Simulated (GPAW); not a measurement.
# 1T-CaBr2 monolayer: work function by functional and basis, part 2 of 2

How far do functional and basis move the work function of 1T-CaBr2 monolayer? Where a layer proves gapped, the work function hangs on where the smearing puts the Fermi level, and the band edges take its place.

GPAW 26.7.0; GPAW, PAW setups; layer in a repeated cell with vacuum, relaxation of atoms and in-plane cell (the session's first sound run).

So far, upper work function (eV): step 3 (plane waves, PBE) 5.05; step 4 (self-consistent run: xc = "vdW-DF2", GPAW, PAW setups, GPAW) 5.15; step 5 (OptPBE vdW: xc = "optPBE-vdW", GPAW, PAW setups, GPAW) 5.12; step 6 (self-consistent run: xc = "RPBE") 4.96; step 7 (self-consistent run: xc = "revPBE") 4.96.

**8. Self-consistent run: xc = "LDA"**

Level of this step: GPAW, PAW setups; slab in vacuum (GPAW).

The same geometry under LDA, to see how far the functional moves the levels against the vacuum.

File run.py:

```python
import json
import numpy as np
from ase import Atoms
from gpaw import GPAW, PW

slab = Atoms(
    ['Br', 'Ca', 'Br'],
    positions=[
        [2.14906, 1.24076, 8.00000],
        [-0.00000, 0.00000, 9.56162],
        [-0.00000, 2.48152, 11.12324]],
    cell=[[4.29812, -0.0, 0.0], [-2.14906, 3.72228, 0.0], [0.0, 0.0, 19.1232]],
    pbc=[True, True, False])

slab.calc = GPAW(mode=PW(400), xc='LDA', kpts={'size': (9, 9, 1), 'gamma': True},
                 occupations={'name': 'fermi-dirac', 'width': 0.05}, nbands='160%',
                 convergence={'density': 1e-05}, maxiter=200,
                 poissonsolver={'dipolelayer': 'xy'},
                 symmetry={'tolerance': 1e-3}, txt='slab.txt')
result = {}
energy = slab.get_potential_energy()
fermi = slab.calc.get_fermi_level()
v = slab.calc.get_electrostatic_potential().mean((0, 1)) - fermi
n = slab.calc.get_pseudo_density().mean((0, 1))
L = slab.cell[2, 2]
z = np.arange(len(v)) * L / len(v)
low, high = slab.positions[:, 2].min(), slab.positions[:, 2].max()
below, above = np.interp([low - 5.8, high + 5.8], z, v)
slopes = [np.interp(x, z, np.gradient(v, z)) for x in (low - 5.8, high + 5.8)]
eps = np.array([[slab.calc.get_eigenvalues(k, s) for k in range(len(slab.calc.get_ibz_k_points()))]
                for s in range(slab.calc.get_number_of_spins())]) - fermi
top, bottom = eps[eps < 0].max(), eps[eps > 0].min()
dipole = slab.get_dipole_moment()[2]
print(f'energy {energy:.4f} eV, Fermi level {fermi:.4f} eV, dipole {dipole:.5f} e A')
print(f'potential 5.8 A off the faces, from the Fermi level: lower {below:.4f} eV, upper {above:.4f} eV')
print(f'slope of the potential there: lower {slopes[0]:.5f}, upper {slopes[1]:.5f} eV/A')
print(f'nearest levels on the mesh: {top:.4f} and {bottom:.4f} eV')
print('magnetic moment', round(slab.get_magnetic_moment(), 3))
result.update(energy=energy, fermi=fermi, dipole=dipole, below=below, above=above, slopes=slopes, edges=[top, bottom],
              z=z.tolist(), v=v.tolist(), n=n.tolist(), positions=slab.positions.tolist(),
              forces=slab.get_forces(apply_constraint=False).tolist(), moments=slab.get_magnetic_moments().tolist())
json.dump(result, open('result.json', 'w'))
```

Command:

```
$ OMP_NUM_THREADS=1 OPENBLAS_NUM_THREADS=1 python run.py
```

Output:

```text
energy -12.5503 eV, Fermi level -2.7492 eV, dipole 0.00042 e A
potential 5.8 A off the faces, from the Fermi level: lower 5.3091 eV, upper 5.3040 eV
slope of the potential there: lower -0.00001, upper 0.00001 eV/A
nearest levels on the mesh: -2.4938 and 2.3423 eV
magnetic moment 0.0
```

Wall time 13 s (1 thread of Intel Xeon Platinum 8488C (Sapphire Rapids), shared host); peak memory 0.2 GiB.

This step gave:

- levels nearest the Fermi level on the mesh: -2.494, 2.342 eV from the Fermi level
- upper work function: 5.304 eV
- lower work function: 5.309 eV
- upper ionisation energy: 7.798 eV

The electrostatic potential energy of an electron (without an applied field's), less the Fermi level, planar mean by z:

z (Å), electrostatic potential energy of an electron (without an applied field's), less the Fermi level, planar mean (eV) and a bar from the least value:
```
        0       5.31 ##############################
        1       5.31 ##############################
        2       5.31 ##############################
        3       5.31 ##############################
        4       5.31 ##############################
        5       5.31 ##############################
        6       5.25 ##############################
        7       3.77 ###########################
        8      -8.84 
        9      -3.22 ############
       10      -4.46 #########
       11      -8.51 #
       12       3.05 #########################
       13       5.21 ##############################
       14       5.30 ##############################
       15       5.30 ##############################
       16       5.30 ##############################
       17       5.30 ##############################
       18       5.30 ##############################
       19       5.31 ##############################
```

The highest filled level lies 2.49 eV under the Fermi level, so the ionisation energy from the upper face is 5.304 + 2.49 = 7.798 eV, against 7.605 eV in the base run.

**9. Real-space grid: mode = "fd"**

A real-space grid is a second complete basis, so it checks the plane-wave result.

Edit run.py of step 8 so:

```diff
@@ -3,3 +3,3 @@
 from ase import Atoms
-from gpaw import GPAW, PW
+from gpaw import GPAW
 
@@ -14,3 +14,3 @@
 
-slab.calc = GPAW(mode=PW(400), xc='LDA', kpts={'size': (9, 9, 1), 'gamma': True},
+slab.calc = GPAW(mode='fd', h=0.18, xc='PBE', kpts={'size': (9, 9, 1), 'gamma': True},
                  occupations={'name': 'fermi-dirac', 'width': 0.05}, nbands='160%',
```

Output:

```text
energy -11.4835 eV, Fermi level -5.1033 eV, dipole 0.00045 e A
potential 5.8 A off the faces, from the Fermi level: lower 5.1058 eV, upper 5.1007 eV
slope of the potential there: lower -0.00000, upper 0.00000 eV/A
nearest levels on the mesh: -2.5041 and 2.5259 eV
magnetic moment 0.0
```

It took 61 s on 1 thread; peak memory 0.46 GiB.

This step gave:

* dipole along the normal: 4.50e-4 e·Å
* levels nearest the Fermi level on the mesh: -2.504, 2.526 eV from the Fermi level
* upper work function: 5.101 eV
* lower work function: 5.106 eV
* upper ionisation energy: 7.605 eV

The highest filled level lies 2.50 eV under the Fermi level, so the ionisation energy from the upper face is 5.101 + 2.50 = 7.605 eV, against 7.605 eV in the base run.

**10. Atomic orbitals: mode = "lcao"**

Atom-centred orbitals end a few angstrom from the surface, which tests how much the density's tail matters.

Edit run.py of step 9 so:

```diff
@@ -14,4 +14,4 @@
 
-slab.calc = GPAW(mode='fd', h=0.18, xc='PBE', kpts={'size': (9, 9, 1), 'gamma': True},
-                 occupations={'name': 'fermi-dirac', 'width': 0.05}, nbands='160%',
+slab.calc = GPAW(mode='lcao', basis='dzp', h=0.18, xc='PBE', kpts={'size': (9, 9, 1), 'gamma': True},
+                 occupations={'name': 'fermi-dirac', 'width': 0.05}, nbands='120%',
                  convergence={'density': 1e-05}, maxiter=200,
```

Output:

```text
energy -10.9193 eV, Fermi level -5.1212 eV, dipole 0.00045 e A
potential 5.8 A off the faces, from the Fermi level: lower 5.1237 eV, upper 5.1186 eV
slope of the potential there: lower -0.00000, upper -0.00000 eV/A
nearest levels on the mesh: -2.5083 and 2.5053 eV
magnetic moment 0.0
```

It took 41 s on 1 thread; peak memory 0.28 GiB.

Numbers from this step:

* levels nearest the Fermi level on the mesh: -2.508, 2.505 eV from the Fermi level
* upper work function: 5.119 eV
* lower work function: 5.124 eV
* upper ionisation energy: 7.627 eV

The highest filled level lies 2.51 eV under the Fermi level, so the ionisation energy from the upper face is 5.119 + 2.51 = 7.627 eV, against 7.605 eV in the base run.

**11. The ladder**

Times are for 1 thread of Intel Xeon Platinum 8488C (Sapphire Rapids), shared host. The runs compared:

```csv
no.,run,upper ionisation energy (eV),time,memory (GiB)
1,pw,7.605,13 s,0.21
2,vdW DF2,7.916,23 s,0.4
3,optPBE vdW,7.800,24 s,0.4
4,RPBE,7.544,14 s,0.21
5,revPBE,7.533,14 s,0.21
6,LDA,7.798,13 s,0.2
7,fd,7.605,61 s,0.46
8,lcao,7.627,41 s,0.28
```

**12. Side by side**

Results and costs are gathered.

This step: comparison of work functions, dipole and cost (GPAW 26.7.0).

Ladder, by row:

```csv
step,code,"work function, upper (eV)","work function, lower (eV)",dipole (e Å),wall time (s),peak memory (GiB),threads
pw,GPAW,5.055,5.06,4.23e-4,13.33,0.21,1
vdW-DF2,GPAW,5.154,5.159,4.24e-4,23.37,0.4,1
optPBE-vdW,GPAW,5.121,5.126,4.23e-4,23.6,0.4,1
RPBE,GPAW,4.956,4.961,4.23e-4,13.96,0.21,1
revPBE,GPAW,4.96,4.966,4.23e-4,14.03,0.21,1
LDA,GPAW,5.304,5.309,4.23e-4,12.73,0.2,1
fd,GPAW,5.101,5.106,4.50e-4,60.73,0.46,1
lcao,GPAW,5.119,5.124,4.50e-4,41.16,0.28,1
```

**13. Summary of results**

```yaml
work_function_upper_and_lower_face_fermi_level_placed_in_the_gap_by_the_smearing: 5.055 and 5.060 eV
ionisation_energy_from_the_upper_face_highest_filled_level_on_the_mesh: 7.61 eV
electron_affinity_from_the_upper_face_lowest_empty_kohn_sham_level_on_the_mesh: 2.57 eV
dipole_along_the_normal: 4.2e-4 e Å
```

What this shows: With plane waves and PBE the ionisation energy from the upper face is 7.61 eV and the Kohn-Sham electron affinity 2.57 eV. The levels nearest the Fermi level on the mesh lie 5.04 eV apart, so the slab is gapped there: the smearing puts the Fermi level inside the gap, and from either face the ionisation energy is the work function plus 2.6 eV. Both are Kohn-Sham levels on the mesh, and semilocal gaps are too small, so the affinity tends to come out too large and the ionisation energy too small. Work functions of a gapped slab move with the place of the Fermi level in the gap; over the runs without a planted fault the highest filled level on the mesh lies 7.53 (revPBE) to 7.92 eV (vdW-DF2) under the upper vacuum level. The small printed dipole stands for a step of -4.8 meV from the lower to the upper face, and the probes find -5.1 meV; values this small are near the numerical noise of both. The layer's cell and atoms come from the relaxation; spin-orbit coupling and temperature are left out.

[Logs are printed without paths, hosts, clocks, repeated set-up lines and the standing remarks that a program may print on its own settings, such as how far it seeks lower states.]

[Hosts, paths, dates, database ids (printed as entryN), source tags and the programs' standing remarks are cut or masked in the printed files.]
